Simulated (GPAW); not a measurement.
# B chain with one O atom in line: current against bias, fitted and tested on a withheld row

System: B chain with one O atom in line, 12 B and 1 O in the cell. Cell as run: a = 9.000, b = 9.000, c = 19.568 Å, angles 90.0, 90.0, 90.0°, 13 atoms. From the study “The basis that the transmission of a B chain with one O atom in line needs”.

Method: GPAW LCAO, PAW setups; Landauer transmission from Green's functions with principal layers (ASE), zero bias; GPAW LCAO, PAW setups; Landauer transmission from Green's functions with principal layers (ASE), zero bias (GPAW 26.7.0). Settings shared by all rows: DZP basis, PBE, grid spacing 0.18 Å, smearing width 0.1 eV, energies (-2, 2, 0.05) eV, broadening 0.0001 eV, 1×1×4 SCF mesh, 18 k-points along the leads, period 6.2 Å, temperature 300 K. The geometry was built from estimated bond lengths and not relaxed, so the numbers describe this model structure. The currents use the zero-bias T(E) throughout, which holds only while the bias is small against the distance to the nearest feature.

Current through one cell, from the zero-bias transmission. not self-consistent under bias; the bias window is split evenly.

The table, with one value held back:

```
bias (V)  current (μA)
     0.1          13.6
     0.2          27.1
     0.5          67.2
       1         130.6
     1.5             ?
       2         230.2
```

**Question.** Choose a law, fit it, and give the withheld current (bias = 1.5 V).

**Law.** With a transmission fixed at zero bias and a window split evenly, the current is odd in the bias: the first term is the conductance and the next ones follow the change of the transmission across the window. In symbols, I = c1 V + c3 V³ + c5 V⁵, with current in μA.

**Fit.** Least squares on 5 rows gives c1 = 135.693, c3 = -5.0763 and c5 = -0.017957.

```
bias (V)  computed     fit  computed − fit
     0.1      13.6   13.56            0.04
     0.2      27.1   27.10            0.00
     0.5      67.2   67.21           -0.01
       1     130.6  130.60            0.00
       2     230.2  230.20            0.00
```

In this fit the linear term is a conductance of 1.75 G₀ (G₀ = 77.48 μS).

**Prediction.** At bias = 1.5 V the law predicts 186.27 μA. The computed value is 187.5 μA, 1.23 above the prediction (0.7 % of it). The row lies between fitted rows, so this is an interpolation. The miss is 73 times the rms residual of the fit, 0.02.

The run (GPAW, transmission, PBE, LCAO, B12O, 13 atoms, k-mesh 1×1×4, basis dzp, transverse mesh 1×1) took 68 s on 1 thread of Arm Neoverse N1, shared host.

[Logs are printed without paths, hosts, clocks, repeated set-up lines and the standing remarks that a program may print on its own settings, such as how far it seeks lower states.]

[Hosts, paths, dates, database ids (printed as entryN), source tags and the programs' standing remarks are cut or masked in the printed files.]
